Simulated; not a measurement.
Records of electronic-structure calculations.

Cs3P (model cell, started as anti-ReO3 type): from the cell to its phonons. Symmetry: Pm-3m, No. 221, cubic system. Conventional cell: a = 6.945 Å, b = 6.945 Å, c = 6.945 Å, α = 90.00°, β = 90.00°, γ = 90.00°. Nearest to P lie 6 Cs at 3.47 Å. Cs has 2 P at 3.47 Å nearest. Farther neighbours are not listed. The calculation used DFT PBEsol, scalar-relativistic, plane waves, PAW, with cutoff 420 eV, 6×6×6 k-mesh, Methfessel-Paxton occupations, smearing width 0.15 eV in one of its runs. The space group after relaxation (within 0.01 Å) is Pm-3m, the volume per atom is 83.7 Å³ and the electronic character is no gap on this mesh. The highest optical mode at the zone centre (no LO-TO term) is 117 cm⁻¹ and the lowest optical zone-centre mode is 11.2 cm⁻¹. The imaginary modes at Γ (the only wavevector solved) are none. It took 4 runs, 82 s in all on 4 threads of Arm Neoverse V1, shared host (the runs of this entry). The structure is stable against zone-centre distortions, since no mode there is imaginary; other wavevectors were not solved, so zone-boundary instabilities are untested. The optical modes at Γ span 11 to 117 cm⁻¹. The structure was built from a prototype and need not be the compound's stable phase. With no gap, or one that is small against the smearing, the frequencies hang on the k mesh and the smearing, most of all near Kohn anomalies. An optical mode within 15 cm⁻¹ of zero is at the mercy of small errors in the force constants, and even its sign is uncertain. Spin-orbit coupling is left out, which can matter for the heavy elements here. The starting cell was built on a prototype and not taken from a measurement, so the phase need not exist. These are harmonic frequencies at zero temperature: anharmonic shifts, linewidths and thermal expansion are left out.

```xyz
4
Lattice="6.9449 0.0000 0.0000 0.0000 6.9449 0.0000 0.0000 0.0000 6.9449" Properties=species:S:1:pos:R:3 pbc="T T T"
P     0.0000    0.0000    0.0000
Cs    3.4725    0.0000    0.0000
Cs    0.0000    3.4725    0.0000
Cs    0.0000    0.0000    3.4725
```

[Logs are printed without paths, hosts, clocks, repeated set-up lines and the standing remarks that a program may print on its own settings, such as how far it seeks lower states.]

[Hosts, paths, dates, database ids (printed as entryN), source tags and the programs' standing remarks are cut or masked in the printed files.]
